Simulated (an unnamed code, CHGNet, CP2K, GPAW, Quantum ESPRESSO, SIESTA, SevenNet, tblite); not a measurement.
# Quantum ESPRESSO runs on random cubic perovskite-type alloy of BaTiO3 and PbTiO3 (40 atoms)

Wanted: Quantum ESPRESSO inputs and outputs for random cubic perovskite-type alloy of BaTiO3 and PbTiO3 (40 atoms), checked against a plane-wave reference.

Program: Quantum ESPRESSO 7.5. Level of theory: the method is named at each step. Results are calculated unless marked as measured.

### 1. Set-up

The cell holds 40 atoms: 4 Pb, 8 Ti, 24 O and 4 Ba. Cell: a = 7.970 Å, b = 7.970 Å, c = 7.970 Å, α = 90.0°, β = 90.0°, γ = 90.0°. It derives from BaTiO3 (cubic perovskite-type), repeated 2×2×2. Cubic perovskite-type BaTiO3, 2 x 2 x 2 conventional cells, 4 of 8 Ba sites given to Pb at random (x = 0.500), lattice by Vegard's rule (cell 3.985, 3.985, 3.985, 90, 90, 90); not relaxed, displaced by a Gaussian of 0.02 Å. Then every atom was moved at random, 0.03 Å r.m.s. a Cartesian component.

The yardstick, on the same geometry:

```
method                                           : Kohn-Sham DFT, PBE, PAW, plane waves (unnamed code); cutoff 420 eV, Γ point, fermi-dirac smearing of 0.05 eV; PAW set soft_2
r.m.s. force component                           : 0.5212 eV/Å
longest force                                    : 2.229 eV/Å
pressure                                         : 3.394 GPa
gap (highest filled to lowest empty level) : 1.42 eV
SCF cycles                                       : 8
time                                             : 2.6 s on 8 threads of Arm Neoverse V2, shared host
CPU time                                         : 13 s
```

### 2. PBE, sssp-1.3.0-efficiency, 60/480 Ry

Method: Kohn-Sham DFT, PBE, SSSP efficiency 1.3.0 pseudopotentials, plane waves.

pw.in reads:

```
&control
  calculation = 'scf'
  pseudo_dir = './pseudo'
  outdir = './tmp'
  disk_io = 'none'
  tprnfor = .true.
  tstress = .true.
/
&system
  ibrav = 0
  nat = 40
  ntyp = 4
  ecutwfc = 60
  ecutrho = 480
  nosym = .true.
  occupations = 'smearing'
  smearing = 'fd'
  degauss = 0.003675
/
&electrons
  conv_thr = 2.0e-07
  electron_maxstep = 100
  mixing_beta = 0.4
  mixing_mode = 'plain'
  diagonalization = 'david'
/
ATOMIC_SPECIES
Pb 207.200 Pb.upf
Ti 47.867 Ti.upf
O 15.999 O.upf
Ba 137.327 Ba.upf
CELL_PARAMETERS angstrom
7.97000 0.00000 0.00000
0.00000 7.97000 0.00000
0.00000 0.00000 7.97000
ATOMIC_POSITIONS crystal
Pb 0.99432 0.99781 0.00549
Ti 0.26314 0.24990 0.25064
O 0.25613 0.25370 0.99204
O 0.00210 0.24291 0.25572
O 0.25448 0.00539 0.25688
Pb 0.99299 0.99169 0.50889
Ti 0.24573 0.24891 0.74954
O 0.25321 0.24156 0.50303
O 0.99630 0.24468 0.74413
O 0.25259 0.98917 0.75009
Ba 0.00045 0.50223 0.99963
Ti 0.24658 0.74452 0.24683
O 0.25182 0.75171 0.99592
O 0.99625 0.74958 0.24756
O 0.25367 0.50309 0.25076
Pb 0.99603 0.50200 0.49913
Ti 0.23788 0.74598 0.74545
O 0.25870 0.74152 0.49872
O 0.99511 0.74786 0.75195
O 0.23996 0.49517 0.74551
Pb 0.50126 0.99574 0.00168
Ti 0.76004 0.24196 0.24193
O 0.75933 0.25326 0.00116
O 0.49538 0.24786 0.24453
O 0.75447 0.99842 0.24873
Ba 0.50240 0.00079 0.49992
Ti 0.75547 0.24707 0.74861
O 0.74985 0.24775 0.50664
O 0.49162 0.24321 0.74306
O 0.76037 0.99538 0.75922
Ba 0.49584 0.49812 0.99670
Ti 0.74933 0.74068 0.25637
O 0.75444 0.74860 0.99630
O 0.50128 0.74619 0.25313
O 0.74722 0.49717 0.24334
Ba 0.49596 0.49904 0.49611
Ti 0.74876 0.74597 0.74409
O 0.75772 0.75586 0.50193
O 0.49706 0.74862 0.74667
O 0.74422 0.49884 0.75612
K_POINTS gamma
```

Launch:

```console
OMP_NUM_THREADS=1 mpirun -np 2 pw.x -in pw.in > output.txt
```

The program printed:

```text
Program PWSCF
     gamma-point specific algorithms are used
     Parallelization info
     sticks:   dense  smooth     PW     G-vecs:    dense   smooth      PW
     Min        4341    2170    541               303713   107318   13429
     Max        4344    2171    544               303716   107321   13436
     Sum        8685    4341   1085               607429   214639   26865
     bravais-lattice index     =            0
     lattice parameter (alat)  =      15.0611  a.u.
     unit-cell volume          =    3416.4224 (a.u.)^3
     number of atoms/cell      =           40
     number of atomic types    =            4
     number of electrons       =       336.00
     number of Kohn-Sham states=          202
     kinetic-energy cutoff     =      60.0000  Ry
     charge density cutoff     =     480.0000  Ry
     scf convergence threshold =      2.0E-07
     mixing beta               =       0.4000
     number of iterations used =            8  plain     mixing
     Exchange-correlation= SLA  PW   PBX  PBC
                           (   1   4   3   4   0   0   0)
     crystal axes: (cart. coord. in units of alat)
               a(1) = (   1.000000   0.000000   0.000000 )
               a(2) = (   0.000000   1.000000   0.000000 )
               a(3) = (   0.000000   0.000000   1.000000 )
     reciprocal axes: (cart. coord. in units 2 pi/alat)
               b(1) = (  1.000000  0.000000  0.000000 )
               b(2) = (  0.000000  1.000000  0.000000 )
               b(3) = (  0.000000  0.000000  1.000000 )
     PseudoPot. # 1 for Pb:
     Pseudo is Projector augmented-wave + core cor, Zval = 14.0
     PseudoPot. # 2 for Ti:
     Pseudo is Ultrasoft + core correction, Zval = 12.0
     PseudoPot. # 3 for O :
     Pseudo is Projector augmented-wave + core cor, Zval =  6.0
     PseudoPot. # 4 for Ba:
     Pseudo is Projector augmented-wave + core cor, Zval = 10.0
     atomic species   valence    mass     pseudopotential
     Pb               14.00   207.20000     Pb( 1.00)
     Ti               12.00    47.86700     Ti( 1.00)
     O                 6.00    15.99900     O ( 1.00)
     Ba               10.00   137.32700     Ba( 1.00)
     No symmetry found
   Cartesian axes
     number of k points=     1  Fermi-Dirac smearing, width (Ry)=  0.0037
                       cart. coord. in units 2pi/alat
        k(    1) = (   0.0000000   0.0000000   0.0000000), wk =   2.0000000
     Dense  grid:   303715 G-vectors     FFT dimensions: ( 108, 108, 108)
     Smooth grid:   107320 G-vectors     FFT dimensions: (  75,  75,  75)
     Check: negative core charge=   -0.000004
     Initial potential from superposition of free atoms
     starting charge     327.9222, renormalised to     336.0000
     negative rho (up, down):  1.094E-02 0.000E+00
     Starting wfcs are  232 randomized atomic wfcs
     Self-consistent Calculation
     iteration #  1     ecut=    60.00 Ry     beta= 0.40
     negative rho (up, down):  1.042E-01 0.000E+00
     total energy              =   -7182.19395357 Ry
     estimated scf accuracy    <       9.83190559 Ry
     iteration #  2     ecut=    60.00 Ry     beta= 0.40
     negative rho (up, down):  1.327E-01 0.000E+00
     total energy              =   -7180.21537980 Ry
     estimated scf accuracy    <      25.45660521 Ry
     iteration #  3     ecut=    60.00 Ry     beta= 0.40
     negative rho (up, down):  2.134E-01 0.000E+00
     total energy              =   -7184.97715488 Ry
     estimated scf accuracy    <       1.68582999 Ry
     iteration #  4     ecut=    60.00 Ry     beta= 0.40
     negative rho (up, down):  2.146E-01 0.000E+00
     total energy              =   -7184.94213323 Ry
     estimated scf accuracy    <       0.69699962 Ry
     iteration #  5     ecut=    60.00 Ry     beta= 0.40
     negative rho (up, down):  1.600E-01 0.000E+00
     total energy              =   -7184.94309818 Ry
     estimated scf accuracy    <       0.26743369 Ry
     iteration #  6     ecut=    60.00 Ry     beta= 0.40
[...]
total energy              =   -7184.95781329 Ry
     estimated scf accuracy    <       0.07637068 Ry
[...]
total energy              =   -7184.97674309 Ry
[...]
iteration # 19     ecut=    60.00 Ry     beta= 0.40
[...]
total energy              =   -7184.97674321 Ry
     estimated scf accuracy    <       0.00000052 Ry
     iteration # 20     ecut=    60.00 Ry     beta= 0.40
[...]
total energy              =   -7184.97674324 Ry
     estimated scf accuracy    <       0.00000026 Ry
     iteration # 21     ecut=    60.00 Ry     beta= 0.40
     negative rho (up, down):  1.104E-02 0.000E+00
     End of self-consistent calculation
          k = 0.0000 0.0000 0.0000 ( 13433 PWs)   bands (ev):
   -46.7926 -46.7182 -46.6803 -46.5987 -46.5481 -46.4970 -46.4719 -46.4006
   -23.0259 -23.0186 -23.0053 -22.9656 -22.9560 -22.9397 -22.9360 -22.9110
   -22.8981 -22.8404 -22.8344 -22.8277 -22.8170 -22.7873 -22.7669 -22.7592
   -22.7522 -22.7322 -22.7261 -22.7036 -22.6967 -22.6425 -22.6369 -22.6308
   -14.3364 -14.2810 -14.1844 -14.0694  -6.9356  -6.7710  -6.7492  -6.6832
    -6.4366  -6.3892  -6.3310  -6.1735  -6.0763  -5.9875  -5.9329  -5.8872
[...]
13.6108  13.6320  13.6624  13.6706  13.6880  13.7145  13.7196  13.7330
    13.7438  13.8023  13.9803  14.0071  14.0516  14.0620  14.0707  14.1061
    14.1194  14.1824  14.2037  14.2274  14.2659  14.7425  14.8547  14.9474
    14.9649  15.0120
     the Fermi energy is    11.2622 ev
!    total energy              =   -7184.97674324 Ry
     estimated scf accuracy    <       0.00000006 Ry
     smearing contrib. (-TS)   =      -0.00000033 Ry
     internal energy E=F+TS    =   -7184.97674292 Ry
     The total energy is F=E-TS. E is the sum of the following terms:
     one-electron contribution =    -601.24068984 Ry
     hartree contribution      =     526.82624616 Ry
     xc contribution           =    -582.32479322 Ry
     ewald contribution        =   -1886.29101382 Ry
     one-center paw contrib.   =   -4641.94649220 Ry
     convergence has been achieved in  21 iterations
     negative rho (up, down):  1.104E-02 0.000E+00
     Forces acting on atoms (cartesian axes, Ry/au):
     atom    1 type  1   force =     0.00285749   -0.00784264   -0.00412284
     atom    2 type  2   force =    -0.00744927   -0.06864964   -0.00130953
     atom    3 type  3   force =    -0.02198453   -0.00520150    0.02591627
     atom    4 type  3   force =    -0.04580524    0.02062885   -0.00261051
     atom    5 type  3   force =    -0.00994086   -0.00689738   -0.00954938
     atom    6 type  1   force =     0.01740897    0.02211100   -0.00928059
[...]
atom   38 type  3   force =     0.00605002    0.00134825   -0.01901245
     atom   39 type  3   force =     0.03748344   -0.00499380    0.00528468
     atom   40 type  3   force =     0.00935167   -0.00392643   -0.00015124
     Total force =     0.222832     Total SCF correction =     0.000487
     Computing stress (Cartesian axis) and pressure
     negative rho (up, down):  1.104E-02 0.000E+00
          total   stress  (Ry/bohr**3)                   (kbar)     P=       34.02
   0.00022810   0.00000750  -0.00000195           33.55        1.10       -0.29
   0.00000750   0.00019821   0.00000205            1.10       29.16        0.30
  -0.00000195   0.00000205   0.00026741           -0.29        0.30       39.34
     Message from routine punch:
     Nothing written, as per user request (disk_io='none')
```

Banners, paths, timers and routine set-up lines are dropped from the logs unmarked, and long logs keep their key lines alone; longer cuts are marked.

Numbers from this run, and their distance from the reference:

* r.m.s. force component: 0.523 eV/Å
* r.m.s. difference of force components: 8.527 meV/Å
* longest difference of force vectors: 29.16 meV/Å
* force difference over r.m.s. force: 1.636 %
* slope of forces against the reference's: 1.003
* correlation of force components: 0.9999
* gap (highest filled to lowest empty level): 1.424 eV
* gap difference: 0.0036 eV
* pressure: 3.402 GPa
* pressure difference: 0.0079 GPa

Length of the force difference by element (eV/Å):

```csv
element,atoms,mean,most
Ba,4,0.018,0.027
O,24,0.014,0.029
Pb,4,0.0087,0.015
Ti,8,0.012,0.014
```

Levels nearest the highest filled one (eV from it): -0.77, -0.60, -0.55, -0.51, -0.50, -0.24, -0.17, -0.15, -0.12, -0.07, -0.04, 0.00, 1.42, 1.44, 1.47, 1.53, 1.56, 1.58, 2.98, 3.02, 3.05, 3.08, 3.11, 3.11.

A closer look about Ti22, which bears the longest force: 9 atoms, nearest first, numbered in the order of the input, with positions taken from that point.

```csv
atom,x,y,z,distance (Å),Fx,Fy,Fz (eV/Å)
Ti22,0.00,0.00,0.00,0.00,1.93,-1.12,-0.18
O23,-0.01,0.09,-1.92,1.92,-0.53,0.06,0.68
O4,1.93,0.01,0.11,1.93,-1.18,0.53,-0.07
O25,-0.04,-1.94,0.05,1.94,-0.49,0.77,0.00
O35,-0.10,2.03,0.01,2.04,-0.09,0.63,0.55
O24,-2.11,0.05,0.02,2.11,0.11,0.25,0.21
O28,-0.08,0.05,2.11,2.11,-0.26,0.35,-0.15
Pb1,1.87,-1.95,-1.88,3.29,0.07,-0.20,-0.11
Ba11,1.92,2.07,-1.93,3.42,-0.13,-0.22,-0.02
```

Forces lie 1.6 % from the reference's.

### 3. PBE+D3(BJ), sssp-1.3.0-efficiency, 60/480 Ry

Method: Kohn-Sham DFT, PBE+D3(BJ), SSSP efficiency 1.3.0 pseudopotentials, plane waves.

pw.in, as its differences from that of step 2:

```diff
@@ -18,2 +18,5 @@
   degauss = 0.003675
+  vdw_corr = 'dft-d3'
+  dftd3_version = 4
+  dftd3_threebody = .false.
 /
```

The program printed:

```text
[banner, memory and clock lines left out]
Program PWSCF
     gamma-point specific algorithms are used
     bravais-lattice index     =            0
     lattice parameter (alat)  =      15.0611  a.u.
     unit-cell volume          =    3416.4224 (a.u.)^3
     number of atoms/cell      =           40
     number of atomic types    =            4
     number of electrons       =       336.00
     number of Kohn-Sham states=          202
     kinetic-energy cutoff     =      60.0000  Ry
[... lines left out ...]
     scf convergence threshold =      2.0E-07
[... lines left out ...]
     number of k points=     1  Fermi-Dirac smearing, width (Ry)=  0.0037
[... lines left out ...]
     total energy              =   -7182.98067847 Ry
[... lines left out ...]
     total energy              =   -7181.00210471 Ry
[... lines left out ...]
     total energy              =   -7185.76387978 Ry
[... lines left out ...]
     total energy              =   -7185.76346811 Ry
[... lines left out ...]
     total energy              =   -7185.76346814 Ry
[... lines left out ...]
   -22.8981 -22.8404 -22.8344 -22.8277 -22.8170 -22.7873 -22.7669 -22.7592
[...]
13.7438  13.8023  13.9803  14.0071  14.0516  14.0620  14.0707  14.1061
    14.1194  14.1824  14.2037  14.2274  14.2659  14.7425  14.8547  14.9474
    14.9649  15.0120
     the Fermi energy is    11.2622 ev
!    total energy              =   -7185.76346814 Ry
     estimated scf accuracy    <       0.00000006 Ry
     smearing contrib. (-TS)   =      -0.00000033 Ry
     internal energy E=F+TS    =   -7185.76346782 Ry
     The total energy is F=E-TS. E is the sum of the following terms:
     one-electron contribution =    -601.24068984 Ry
     hartree contribution      =     526.82624616 Ry
     xc contribution           =    -582.32479322 Ry
     ewald contribution        =   -1886.29101382 Ry
     DFT-D3 Dispersion         =      -0.78672490 Ry
     one-center paw contrib.   =   -4641.94649220 Ry
     convergence has been achieved in  21 iterations
     negative rho (up, down):  1.104E-02 0.000E+00
     Forces acting on atoms (cartesian axes, Ry/au):
     atom    1 type  1   force =     0.00292242   -0.00784188   -0.00407688
     atom    2 type  2   force =    -0.00751617   -0.06878668   -0.00124378
     atom    3 type  3   force =    -0.02202336   -0.00527362    0.02588861
[...]
atom   39 type  3   force =     0.03751012   -0.00496146    0.00530638
     atom   40 type  3   force =     0.00940977   -0.00390769   -0.00017947
     Total force =     0.223125     Total SCF correction =     0.000487
     Computing stress (Cartesian axis) and pressure
     negative rho (up, down):  1.104E-02 0.000E+00
          total   stress  (Ry/bohr**3)                   (kbar)     P=       -0.21
  -0.00000466   0.00000744  -0.00000193           -0.69        1.09       -0.28
   0.00000744  -0.00003456   0.00000206            1.09       -5.08        0.30
  -0.00000193   0.00000206   0.00003501           -0.28        0.30        5.15
     Message from routine punch:
     Nothing written, as per user request (disk_io='none')
```

Numbers from this run, and their distance from the reference:

```
r.m.s. force component                           : 0.5237 eV/Å
r.m.s. difference of force components            : 9.686 meV/Å
longest difference of force vectors              : 30.95 meV/Å
force difference over r.m.s. force               : 1.859 %
slope of forces against the reference's          : 1.005
correlation of force components                  : 0.9998
gap (highest filled to lowest empty level) : 1.424 eV
gap difference                                   : 0.0036 eV
pressure                                         : -0.0207 GPa
pressure difference                              : -3.414 GPa
```

Against the first run (1.6 %), the force difference from the reference is 1.9 %; the model has changed, so this is no error of the program alone.

(Continued in part 2 of 2.)

[Also dropped from logs without a mark: logging warnings of Python, and SIESTA's first energy breakdown and zero terms.]

[Logs are printed without paths, hosts, clocks, repeated set-up lines and the standing remarks that a program may print on its own settings, such as how far it seeks lower states.]

[Hosts, paths, dates, database ids (printed as entryN), source tags and the programs' standing remarks are cut or masked in the printed files.]
